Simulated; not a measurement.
**Quasiparticle gap of Si2MoN4 (MoSi2N4 type monolayer)**

Wanted: the gap of Si2MoN4 (MoSi2N4 type monolayer) with a many-body correction, and the time that it takes.

Method: PBEsol, then G0W0 on it, plane waves, PAW.

### Step 1. The structure

The cell holds 7 atoms: 1 Mo, 4 N and 2 Si. Cell: a = 2.910 Å, b = 2.910 Å, c = 41.200 Å, α = 90.0°, β = 90.0°, γ = 120.0°. Vacuum lies along c.

Structure file:

```cif
data_structure
_symmetry_space_group_name_H-M 'P 1'
_symmetry_Int_Tables_number 1
_cell_length_a 2.9100
_cell_length_b 2.9100
_cell_length_c 41.2000
_cell_angle_alpha 90.000
_cell_angle_beta 90.000
_cell_angle_gamma 120.000
_cell_volume 302.14
loop_
_atom_site_label
_atom_site_type_symbol
_atom_site_fract_x
_atom_site_fract_y
_atom_site_fract_z
_atom_site_occupancy
Mo1 Mo 0.00000 0.00000 0.50000 1
N2 N 0.33333 0.66667 0.53034 1
N3 N 0.33333 0.66667 0.46966 1
Si4 Si 0.33333 0.66667 0.57282 1
Si5 Si 0.33333 0.66667 0.42718 1
N6 N 0.66667 0.33333 0.58495 1
N7 N 0.66667 0.33333 0.41505 1
```

The start is a generated structure, not a measured one. At the settings of the band run the largest force is still 0.09 eV/Å. The default PAW set here is soft_2. Its files were made with PBE. The Coulomb interaction is cut off across the vacuum.

### Step 2. Relaxation

The structure is relaxed first.

This step: DFT, PBEsol-D3(BJ), plane waves, PAW.

File input.yaml:

```yaml
crystal:
  lattice:
    - [2.91, 0.0, 0.0]
    - [-1.455, 2.520133925, 0.0]
    - [0.0, 0.0, 41.2]
  atoms:
    - { symbol: Mo, position: [0.0, 0.0, 0.5] }
    - { symbol: "N", position: [0.3333333333, 0.6666666667, 0.5303398058] }
    - { symbol: "N", position: [0.3333333333, 0.6666666667, 0.4696601942] }
    - { symbol: Si, position: [0.3333333333, 0.6666666667, 0.572815534] }
    - { symbol: Si, position: [0.3333333333, 0.6666666667, 0.427184466] }
    - { symbol: "N", position: [0.6666666667, 0.3333333333, 0.5849514563] }
    - { symbol: "N", position: [0.6666666667, 0.3333333333, 0.4150485437] }
  periodic: [true, true, false]
kpoints:
  mp_grid: { grid: [9, 9, 1] }
hamiltonian:
  xc: pbesol
  dispersion: d3bj
scf:
  occupations: { method: fermi_dirac, width: 0.02 }
relax:
  f_tol: 0.01
  max_steps: 100
  cell: {}
```

On the command line:

```console
dft run input.yaml --threads 4 --pin off --max-ram 17510MiB --backend cpu --events-out ev --progress --plain --runs-dir out
```

Numbers of over 12 decimals in the logs are rounded to 6 here.

Log:

```text
Engine: dft, aarch64-unknown-linux-gnu
Pseudopotentials: kind: paw
Pseudopotential: Mo, paw, valence charge 14, recommended cutoff 420 eV (normal), Mo.paw
Pseudopotential: N, paw, valence charge 5, recommended cutoff 420 eV (normal), N.paw
Pseudopotential: Si, paw, valence charge 4, recommended cutoff 420 eV (normal), Si.paw
Functional definition: PBEsol
  exchange = pbesol_x
  correlation = pbesol_c
Crystal: 7 atoms, lattice volume = 302.144 Å³
Basis set: ecut = 420 eV, 5861 PW (Γ), exchange–correlation on 40×40×576 points (8 copies of the dense FFT grid, shifted against one another)
Bands: 28, of which v1, the nominal top of the filled ones, is band 21 counted from 1 (20 counted from 0)
Symmetry: 12 space group operations
Space group: P-6m2 (ITA 187), of the structure as read, at distance tolerance 6.7e-5 Å
k-points: 12 of 81 (time reversal used)
Non-local potential: Mo, projectors of the file, l = 0: 3, l = 1: 2, l = 2: 2, l = 3: 1
Non-local potential: N, projectors of the file, l = 0: 2, l = 1: 2, l = 2: 1
Non-local potential: Si, projectors of the file, l = 0: 2, l = 1: 2, l = 2: 2
PAW form: soft (Blöchl's): semilocal exchange-correlation on the pseudo side does not see the compensation charge
PAW frozen core: Mo, regenerated for the run's functional, and the local potential with it (the file was generated under x = pbe(κ = 0.804, μ = 0.219515), c = pbe(β = 0.066725))
PAW frozen core: N, regenerated for the run's functional, and the local potential with it (the file was generated under x = pbe(κ = 0.804, μ = 0.219515), c = pbe(β = 0.066725))
PAW frozen core: Si, regenerated for the run's functional, and the local potential with it (the file was generated under x = pbe(κ = 0.804, μ = 0.219515), c = pbe(β = 0.066725))
PAW one-centre angular grid: Mo, 590 points (default); XC on 64 Gauss nodes
PAW one-centre angular grid: N, 110 points (default); XC on 64 Gauss nodes
PAW one-centre angular grid: Si, 110 points (default); XC on 64 Gauss nodes
Initial density: superposition of atomic densities (neutral atoms: chi_scale 0, normalization atom), corrected by the library's trained network
Initial wavefunctions: pseudopotential atomic-orbital guess
Functional: x = pbesol(κ = 0.804, μ = 0.123457), c = pbesol(β = 0.046)
SCF iter   1: F=—  HF=-7663.292923 eV  |F-HF|=—  |Δ(HF+E_count)|=         —  Δρ=6.40e-3  dr2=1.10e-1  ethr=1.77e-3  ⟨swp⟩=16.2  Hψ=3049  notcnv=0
preconditioner: auto → Resta (q_TF=auto, 1.964 Å⁻¹)  ε∞=2.1  [insulator: Δε(μ)=1.787 eV  Ē_g=11.642 eV  σ=0.020 eV  W_gap=1.00  n_scr=24 (ndim 8)  ℏωp=12.5 eV  f_vac=0.747  D(μ)=0.00/eV (n_scr^D=0)  ε∞_Penn≈2.1  vacuum switching on, ρ_ref=9.8e-3 e/Å³]
SCF iter   2: F=—  HF=-7663.270081 eV  |F-HF|=—  |Δ(HF+E_count)|=   2.28e-2  Δρ=2.44e-3  dr2=1.76e-2  ethr=2.63e-4  ⟨swp⟩=3.8  Hψ=924  notcnv=0  defer=16
SCF iter   3: F=—  HF=-7663.269717 eV  |F-HF|=—  |Δ(HF+E_count)|=   3.64e-4  Δρ=1.49e-3  dr2=7.20e-3  ethr=4.19e-5  ⟨swp⟩=3.4  Hψ=850  notcnv=0  defer=16
SCF iter   4: F=—  HF=-7663.269486 eV  |F-HF|=—  |Δ(HF+E_count)|=   2.30e-4  Δρ=7.23e-4  dr2=1.09e-3  ethr=1.71e-5  ⟨swp⟩=2.6  Hψ=479  notcnv=0  defer=16
SCF iter   5: F=—  HF=-7663.270094 eV  |F-HF|=—  |Δ(HF+E_count)|=   6.08e-4  Δρ=2.31e-4  dr2=1.66e-4  ethr=2.59e-6  ⟨swp⟩=3.6  Hψ=765  notcnv=0  defer=16
SCF iter   6: F=—  HF=-7663.270112 eV  |F-HF|=—  |Δ(HF+E_count)|=   1.83e-5  Δρ=5.44e-5  dr2=1.24e-5  ethr=3.96e-7  ⟨swp⟩=3.3  Hψ=749  notcnv=0  defer=16
SCF iter   7: F=—  HF=-7663.270397 eV  |F-HF|=—  |Δ(HF+E_count)|=   2.85e-4  Δρ=1.63e-5  dr2=1.78e-6  ethr=2.95e-8  ⟨swp⟩=3.4  Hψ=685  notcnv=0  defer=16
SCF iter   8: F=—  HF=-7663.270398 eV  |F-HF|=—  |Δ(HF+E_count)|=   6.36e-7  Δρ=5.41e-6  dr2=1.23e-7  ethr=4.24e-9  ⟨swp⟩=3.0  Hψ=618  notcnv=0  defer=16
SCF iter   9: F=-7663.270398 eV  HF=-7663.270398 eV  |F-HF|=1.47e-8  |Δ(HF+E_count)|=   7.27e-8  Δρ=1.73e-6  dr2=1.82e-8  ethr=2.38e-10  ⟨swp⟩=7.1  Hψ=1629  notcnv=0
SCF 1 converged in 9 iterations: F = -7663.270398 eV  dr2 = 1.82e-8
  greatest PAW one-centre occupation: 0.999 electrons in one spin orbital (limit 2), on the Mo atom at site 0 (counted from 0), in its partial waves of l = 0
relax step   1: F+E_penalty+E_count = -7663.27039804 eV  Δ(F+E_penalty+E_count) = +0.000e0 eV  max|allowed force component| = 3.460e-1 eV/Å  Δτ_max = 0.0000 Å  P = -8.825 N/m  Ω = 302.144 Å³  fix = [c, alpha, beta]  reactions: c +0.000 N/m  (9 SCF iters, dr2 threshold 1.00e-7 eV, accepted)
[... from here on, the SCF cycles and remarks between the steps are left out ...]
relax step   2: F+E_penalty+E_count = -7663.32911654 eV  Δ(F+E_penalty+E_count) = -5.872e-2 eV  max|allowed force component| = 2.875e-1 eV/Å  Δτ_max = 0.0308 Å  P = -2.381 N/m  Ω = 297.538 Å³  energy of the carried Pulay correction = +3.483e-3 eV  fix = [c, alpha, beta]  reactions: c +0.000 N/m  (7 SCF iters, dr2 threshold 7.00e-7 eV, accepted)
relax step   3: F+E_penalty+E_count = -7663.33645066 eV  Δ(F+E_penalty+E_count) = -7.334e-3 eV  max|allowed force component| = 4.291e-2 eV/Å  Δτ_max = 0.0099 Å  P = +0.353 N/m  Ω = 295.169 Å³  energy of the carried Pulay correction = +5.295e-3 eV  fix = [c, alpha, beta]  reactions: c +0.000 N/m  (6 SCF iters, dr2 threshold 7.00e-7 eV, accepted)
relax step   4: F+E_penalty+E_count = -7663.33655880 eV  Δ(F+E_penalty+E_count) = -1.081e-4 eV  max|allowed force component| = 2.338e-2 eV/Å  Δτ_max = 0.0062 Å  P = -0.024 N/m  Ω = 295.605 Å³  energy of the carried Pulay correction = +4.960e-3 eV  fix = [c, alpha, beta]  reactions: c +0.000 N/m  (6 SCF iters, dr2 threshold 1.15e-7 eV, accepted)
relax step   5: F+E_penalty+E_count = -7663.33655247 eV  Δ(F+E_penalty+E_count) = +6.338e-6 eV  max|allowed force component| = 8.088e-3 eV/Å  Δτ_max = 0.0009 Å  P = -0.027 N/m  Ω = 295.641 Å³  energy of the carried Pulay correction = +4.933e-3 eV  fix = [c, alpha, beta]  reactions: c +0.000 N/m  (5 SCF iters, dr2 threshold 3.42e-8 eV, accepted)
relax step   6: F+E_penalty+E_count = -7663.33233491 eV  Δ(F+E_penalty+E_count) = +4.218e-3 eV  max|allowed force component| = 8.325e-3 eV/Å  Δτ_max = 0.0000 Å  P = -0.154 N/m  Ω = 295.641 Å³  fix = [c, alpha, beta]  reactions: c +0.000 N/m  stress off target by 1.54e-1 N/m on what of the cell is left free  SCF on the basis re-selected at this cell (its energy is not comparable with the rows above)  (7 SCF iters)
relax step   7: F+E_penalty+E_count = -7663.33243042 eV  Δ(F+E_penalty+E_count) = -9.551e-5 eV  max|allowed force component| = 3.792e-5 eV/Å  Δτ_max = 0.0002 Å  P = -0.003 N/m  Ω = 295.533 Å³  energy of the carried Pulay correction = +8.184e-5 eV  fix = [c, alpha, beta]  reactions: c +0.000 N/m  (5 SCF iters, dr2 threshold 2.04e-8 eV, accepted)
relax step   8: F+E_penalty+E_count = -7663.33236001 eV  Δ(F+E_penalty+E_count) = +7.041e-5 eV  max|allowed force component| = 5.766e-5 eV/Å  Δτ_max = 0.0000 Å  P = -0.004 N/m  Ω = 295.533 Å³  fix = [c, alpha, beta]  reactions: c +0.000 N/m  stress off target by 4.35e-3 N/m on what of the cell is left free  SCF on the basis re-selected at this cell (its energy is not comparable with the rows above)  (7 SCF iters)
basis re-selected at this cell: Δ(F+E_penalty+E_count) = +7.041e-5 eV, ΔP = -0.001 N/m vs the last step (what re-selecting the basis moved, of the pressure what is left beyond the Pulay correction that the steps carried, after the strain that the cell walked since its last selection, with what the two solves' SCF thresholds leave and, on support functions, any second-order correction that the steps lacked; it is no m [...]
SCF converged after 7 iterations
Free energy (F): -7663.332360 eV
Harris-Foulkes:  -7663.332360 eV  (|F-HF|=1.59e-10)
Internal energy: -7663.332360 eV  (E = F + TS)
E sigma→0 (E₀):  -7663.332360 eV
Fermi energy:    -4.532503 eV
--- Per-component energies (eV) ---
  E_band       = -818.543777
  E_kinetic    = 1066.144336
  E_local      = -173159.881026  (includes V_loc(G=0)·N_el)
  E_nonlocal   = 374.763871
  E_hartree    = 85881.179622
  E_xc         = -536.059834
  E_vxc        = -634.396395  (∫ρ·V_xc dr)
  E_paw        = -4632.484277  (= ΣΔE_a)
  E_vpaw       = -227.534236  (= ΣTr[D̂ρ^β])
  E_aug_tail   = 0.000475  (compensation charges beyond the density's cutoff)
  E_ewald      = 83344.062892
  E_disp       = -1.443233  (pairwise vdW)
  E_core_change = 0.384816  (= ΣΔE_core)
  E_smearing   = -0.000000  (= −TS)
  E_closure    = -0.000000  (closes the sum)
  Σ components = -7663.332360   (vs F -7663.332360, Δ=0.00e0)
--- Forces (eV/Å), atoms counted from 1 ---
  atom   1  Mo    -0.00000000    -0.00000000     0.00000000
  atom   2  N      0.00000000     0.00000000     0.00001459
  atom   3  N      0.00000000     0.00000000    -0.00001459
  atom   4  Si     0.00000000     0.00000000    -0.00001505
  atom   5  Si     0.00000000     0.00000000     0.00001505
  atom   6  N      0.00000000     0.00000000    -0.00005766
  atom   7  N      0.00000000    -0.00000000     0.00005766
  max |Σ_I F_I| component: 9.25e-17 eV/Å
--- 2D stress c σ (N/m, compression-positive) ---
       -0.004346      -0.000000       0.000000
        0.000000      -0.004346       0.000000
        0.000000       0.000000       0.000000
  P = ½ c Tr σ = -0.0043 N/m
--- Relaxed structure (6 steps of the walk, 6 accepted, 2 SCFs on fresh bases) ---
  F+E_penalty+E_count = -7663.33236001 eV   max|allowed force component| = 5.766e-5 eV/Å   (the final SCF, on the basis selected at the relaxed cell)
  cell:  # Å, volume = 295.5329 Å³
    - [2.877988, 0.0, 0.0]
    - [-1.438994, 2.492411, 0.0]
    - [0.0, 0.0, 41.2]
  atoms:
    - { symbol: Mo, position: [-4.7580986768957165e-17, -5.2867763078234654e-17, 0.500000] }
    - { symbol: N, position: [0.333333, 0.666667, 0.529952] }
    - { symbol: N, position: [0.333333, 0.666667, 0.470048] }
    - { symbol: Si, position: [0.333333, 0.666667, 0.572069] }
    - { symbol: Si, position: [0.333333, 0.666667, 0.427931] }
    - { symbol: N, position: [0.666667, 0.333333, 0.584492] }
    - { symbol: N, position: [0.666667, 0.333333, 0.415508] }
```

It took 23 s on 4 threads of Arm Neoverse V1, shared host; peak memory 0.58 GiB; 84 s of CPU time.

Step by step:

| step | energy less that of the first step (eV) | largest force component (eV/Å) | volume (Å³) |
| --- | --- | --- | --- |
| 1 | 0.0000 | 0.3460 | 302.14 |
| 2 | -0.0587 | 0.2875 | 297.54 |
| 3 | -0.0661 | 0.0429 | 295.17 |
| 4 | -0.0662 | 0.0234 | 295.61 |
| 5 | -0.0662 | 0.0081 | 295.64 |
| 6* | -0.0619 | 0.0083 | 295.64 |
| 7 | -0.0620 | 0.0000 | 295.53 |
| 8* | -0.0620 | 0.0001 | 295.53 |

Relaxation steps marked * repeat the geometry before them on a plane-wave basis chosen anew for their cell, so energy and pressure can jump there.

The run keeps the 12 symmetry operations that it works with, so distortions that break them were not tested.

| cell as run | before | after | change |
| --- | --- | --- | --- |
| a (Å) | 2.910 | 2.878 | -1.1 % |
| b (Å) | 2.910 | 2.878 | -1.1 % |

The atoms that moved most (Å, along periodic axes as changes of fractional coordinates times the final cell, across vacuum about the mean position):

| atom | dx | dy | dz | length |
| --- | --- | --- | --- | --- |
| Si4 | 0.000 | 0.000 | -0.031 | 0.031 |
| Si5 | 0.000 | 0.000 | 0.031 | 0.031 |
| N6 | 0.000 | 0.000 | -0.019 | 0.019 |
| N7 | 0.000 | 0.000 | 0.019 | 0.019 |
| N2 | 0.000 | 0.000 | -0.016 | 0.016 |
| N3 | 0.000 | 0.000 | 0.016 | 0.016 |

### Step 3. Bands along the symmetry lines

Levels along a band path and on the mesh show where this functional puts the band edges.

This step: DFT, PBEsol, plane waves, PAW.

The cell differs from the one that the last finished run ended in (c 41.200 → 37.100 Å).

File input.yaml:

```yaml
crystal:
  lattice:
    - [2.8779880095, 0.0, 0.0]
    - [-1.4389940048, 2.492410728, 0.0]
    - [0.0, 0.0, 37.1]
  atoms:
    - { symbol: Mo, position: [0.0, 0.0, 0.5] }
    - { symbol: "N", position: [0.3333333333, 0.6666666667, 0.5332616174] }
    - { symbol: "N", position: [0.3333333333, 0.6666666667, 0.4667383826] }
    - { symbol: Si, position: [0.3333333333, 0.6666666667, 0.5800330166] }
    - { symbol: Si, position: [0.3333333333, 0.6666666667, 0.4199669834] }
    - { symbol: "N", position: [0.6666666667, 0.3333333333, 0.593829207] }
    - { symbol: "N", position: [0.6666666667, 0.3333333333, 0.406170793] }
  periodic: [true, true, false]
kpoints:
  mp_grid: { grid: [9, 9, 1] }
  band_path:
    path:
      - [0, 0, 0]
      - [0.5, 0, 0]
      - [0.3333333333333, 0.3333333333333, 0]
      - [0, 0, 0]
    npoints: 10
hamiltonian:
  xc: pbesol
scf:
  occupations: { method: fermi_dirac, width: 0.02 }
  n_extra_bands: 6
output:
  eigenvalues: true
  forces: true
  stress: true
  write_density: true
  write_potential: true
  elf: true
  volumetric_format: npy
```

Log:

```text
[...]
Crystal: 7 atoms, lattice volume = 266.123 Å³
Basis set: ecut = 420 eV, 5223 PW (Γ), exchange–correlation on 40×40×500 points (8 copies of the dense FFT grid, shifted against one another)
Bands: 27, of which v1, the nominal top of the filled ones, is band 21 counted from 1 (20 counted from 0)
Symmetry: 12 space group operations
[...]
k-points: 12 of 81 (time reversal used)
[...]
SCF iter   1: F=—  HF=-7661.911880 eV  |F-HF|=—  |Δ(HF+E_count)|=         —  Δρ=6.81e-3  dr2=1.07e-1  ethr=1.77e-3  ⟨swp⟩=15.5  Hψ=2994  notcnv=0
[...]
SCF iter   8: F=-7661.889119 eV  HF=-7661.889119 eV  |F-HF|=4.40e-9  |Δ(HF+E_count)|=   7.44e-7  Δρ=5.24e-6  dr2=7.72e-8  ethr=2.38e-10  ⟨swp⟩=26.9  Hψ=4489  notcnv=0
SCF 1 converged in 8 iterations: F = -7661.889119 eV  dr2 = 7.72e-8
[...]
NSCF: frozen V_eff on 31 k-points
WARN: The output density's exchange-correlation potential varies sharply where the density is thin. Do not read a vacuum level from v_tot or v_xc, or from such a field of the output density. On a cell that repeats whose density bears no net charge and no dipole along the vacuum's axis use v_es (v_loc + v_h of the components); under efield.dipole_correction with no amplitude use v_es + v_field, which holds any externa [...]
SCF converged after 8 iterations
Free energy (F): -7661.889119 eV
[...]
Internal energy: -7661.889119 eV  (E = F + TS)
E sigma→0 (E₀):  -7661.889119 eV
Fermi energy:    -4.531934 eV
[...]
--- Forces (eV/Å), atoms counted from 1 ---
  atom   1  Mo    -0.00000000     0.00000000     0.00000000
  atom   2  N     -0.00000000    -0.00000000     0.02007327
  atom   3  N     -0.00000000    -0.00000000    -0.02007327
  atom   4  Si    -0.00000000     0.00000000     0.08695196
  atom   5  Si    -0.00000000     0.00000000    -0.08695196
  atom   6  N      0.00000000    -0.00000000     0.03737388
  atom   7  N      0.00000000     0.00000000    -0.03737388
  max |Σ_I F_I| component: 6.11e-16 eV/Å
--- 2D stress c σ (N/m, compression-positive) ---
        3.289716       0.000000       0.000000
        0.000000       3.289716       0.000000
        0.000000       0.000000       0.000000
  P = ½ c Tr σ = 3.2897 N/m
--- Band table (eV; the first three rows and the last of 12) ---
  k-point 0: bands = [... 17 lower, -8.0686, -8.0686, -7.8030, -5.4148, -2.5558, -2.5558, -2.2547, -2.2547, ... 2 higher]
  k-point 1: bands = [... 17 lower, -8.3346, -8.3057, -7.5960, -5.6827, -2.7314, -2.6009, -2.3271, -1.9198, ... 2 higher]
  k-point 2: bands = [... 17 lower, -8.7366, -8.6512, -7.7292, -6.4327, -2.6590, -2.6450, -2.0428, -1.2105, ... 2 higher]
  k-point 11: bands = [... 17 lower, -8.5227, -8.0722, -7.7003, -5.7800, -3.6352, -1.2162, -0.3806, -0.2493, ... 2 higher]
```

It took 7.8 s on 4 threads; peak memory 0.57 GiB.

Reading the cycles: dr2 is the Hartree energy of the density residual (eV), the measure of convergence; HF is the Harris–Foulkes estimate of the energy, which meets the free energy F at convergence.

This step gave:

- filled bands: 21
- gap: 1.780 eV
- valence top at: Γ
- conduction bottom at: K
- least direct gap: 2.145 eV
- cell height: 37.1 Å
- thickness between outer atoms: 6.962 Å
- ionisation potential (top face): 5.415 eV
- electron affinity (top face): 3.635 eV

Over mesh and path the gap is 1.780 eV, from k = Γ to k = (0.333, 0.333, 0.000). The least direct gap found is 2.145 eV, at k = (0.333, 0.333, 0.000). The program's warnings for this run: xc potential rough in thin density.

Electronic bands along the path, in eV, zero at the top of the highest nominally filled band:

| point | band 18 | band 19 | band 20 | band 21 | band 22 | band 23 | band 24 | band 25 |
| --- | --- | --- | --- | --- | --- | --- | --- | --- |
| Γ | -2.65 | -2.65 | -2.39 | 0.00 | 2.86 | 2.86 | 3.16 | 3.16 |
| halfway | -3.41 | -3.05 | -2.33 | -1.17 | 2.76 | 2.81 | 3.43 | 4.38 |
| M | -2.81 | -2.03 | -1.98 | -1.07 | 2.34 | 2.85 | 3.21 | 3.57 |
| halfway | -3.23 | -2.49 | -2.12 | -0.77 | 2.50 | 3.62 | 3.91 | 4.26 |
| K | -3.11 | -2.66 | -2.29 | -0.37 | 1.78 | 4.20 | 5.03 | 5.17 |
| halfway | -2.97 | -2.77 | -2.36 | -1.36 | 2.78 | 3.02 | 3.59 | 4.63 |
| Γ | -2.65 | -2.65 | -2.39 | 0.00 | 2.86 | 2.86 | 3.16 | 3.16 |

ELF in the ca plane at fractional y = 0.667, with atoms of N and Si within 0.2 Å of it. It is the smooth field of the valence electrons, not physical close to the nuclei.

Ten even steps from '0' (0.00) to '9' (0.87), each cell a mean:
```
00000000000000000135788741122135311211368876
00000000000000000135788741111135411111368876
00000000000000000024678742466423236653368864
00000000000000000002455336888841378887335542
00000000000000000001221238953761484499422221
00000000000000000001221239953762484499422121
00000000000000000001354326888841388897324542
00000000000000000013678743577522247753368864
```
Columns run along c (16.0 Å, from fractional 0.20 to 0.63 of the cell), rows up along a (2.9 Å). Atoms in or near the plane, at fractional coordinates: N at (0.53, 0.33), N at (0.47, 0.33), Si at (0.58, 0.33), Si at (0.42, 0.33).

Electrostatic potential energy in the ca plane at fractional y = 0.667, with atoms of N and Si within 0.2 Å of it. With pseudopotentials it is smooth inside the atoms' cores, unlike the true potential.

Values in eV, 5 rows by 16 columns, each cell a mean:
```
  0   0   0   0   0   0   0  -4  -8  -4  -8 -29  -8  -4  -8  -4
  0   0   0   0   0   0   0  -5 -16  -6  -8 -20  -8  -6 -16  -5
  0   0   0   0   0   0  -1 -14 -55 -25 -39  -9 -39 -25 -55 -14
  0   0   0   0   0   0  -1 -17 -62 -33 -49  -8 -49 -33 -62 -17
  0   0   0   0   0   0  -1  -7 -27 -10 -13 -15 -13 -10 -27  -7
```
Columns run along c (16.0 Å, from fractional 0.20 to 0.63 of the cell; values clipped at the 3rd and 97th percentile), rows up along a (2.9 Å). Atoms in or near the plane, at fractional coordinates: N at (0.53, 0.33), N at (0.47, 0.33), Si at (0.58, 0.33), Si at (0.42, 0.33).

(Part 1 of 2 ends here.)

[Paths, hosts, dates, memory and timing lines, banners, echoed tables and standing remarks are left out of the program output.]

[Logs are printed without paths, hosts, clocks, repeated set-up lines and the standing remarks that a program may print on its own settings, such as how far it seeks lower states.]

[Runs of the session that timed out or met a known fault of the program may be left out.]

[Cells called generated may have been cut or substituted from an entry of the Crystallography Open Database or the Materials Project.]

[Hosts, paths, dates, database ids (printed as entryN), source tags and the programs' standing remarks are cut or masked in the printed files.]
